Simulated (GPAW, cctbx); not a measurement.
# Reading charge transfer from structure factors

ScCu, Pm-3m (no. 221), a = 3.2622 Å, b = 3.2622 Å, c = 3.2622 Å, α = 90.00°, β = 90.00°, γ = 90.00°.

| atom | mult. | x | y | z |
| --- | --- | --- | --- | --- |
| Cu1 | 1 | 1/2 | 1/2 | 1/2 |
| Sc1 | 1 | 0 | 0 | 0 |

The structure was built from the caesium chloride structure type, with a starting volume within about 10 % of a database entry's, and then relaxed; it need not be the stable form.

Absolute values of the static structure factors of the conventional cell from DFT (PBE, GPAW) against free spherical atoms, in electrons:

| hkl | d (Å) | free atoms | crystal |
| --- | --- | --- | --- |
| 010 | 3.262 | 8.62 | 8.58 |
| 011 | 2.307 | 37.39 | 37.11 |
| 111 | 1.883 | 7.67 | 7.43 |
| 020 | 1.631 | 31.77 | 31.59 |
| 021 | 1.459 | 6.86 | 6.77 |
| 121 | 1.332 | 27.94 | 27.91 |
| 022 | 1.153 | 25.14 | 25.11 |
| 122 | 1.087 | 5.50 | 5.48 |
| 030 | 1.087 | 5.50 | 5.52 |
| 031 | 1.032 | 23.00 | 22.96 |

**Question.** Which way does charge move, and which reflections show it best?

Project each element's phase sum on the total phase. At low angle |F| should rise if density moves to atoms that scatter in phase and fall if it moves to atoms that scatter against it.

| hkl | Cu in phase | Sc in phase | change (e) | (%) |
| --- | --- | --- | --- | --- |
| 010 | +1.0 | -1.0 | -0.04 | -0.5 |
| 011 | +1.0 | +1.0 | -0.28 | -0.7 |
| 111 | +1.0 | -1.0 | -0.24 | -3.1 |
| 020 | +1.0 | +1.0 | -0.18 | -0.6 |
| 021 | +1.0 | -1.0 | -0.09 | -1.3 |
| 121 | +1.0 | +1.0 | -0.04 | -0.1 |
| 022 | +1.0 | +1.0 | -0.02 | -0.1 |
| 122 | +1.0 | -1.0 | -0.02 | -0.4 |

Low-angle reflections that set elements apart and change by more than 0.05 e: 111. The real-space density gives Voronoi charges Cu -0.09, Sc +0.09 e. The rule read on the reflections points the other way from these charges in every case, so the two measures disagree on the direction. The reflections see the density near the nuclei and the atoms' change of size and shape; Voronoi cells count what crosses the midplanes.

Wall times of the underlying runs (ScCu), on shared hosts:

| program | run | level | atoms | k-mesh | cutoff | hardware | wall time |
| --- | --- | --- | --- | --- | --- | --- | --- |
| GPAW | relaxation | PBE | 2 | 6×6×6 | 570 eV | 4 MPI ranks of Arm Neoverse V2 | 10 s |
| GPAW | SCF and density | PBE | 2 | 7×7×7 | 450 eV | 4 MPI ranks of Arm Neoverse V2 | 4.8 s |
| cctbx | structure factors | – | – | – | – | 1 thread of Arm Neoverse V2 | 0.25 s |

Each time is that of one step. Some steps read the files of earlier runs, which need not all be listed here.
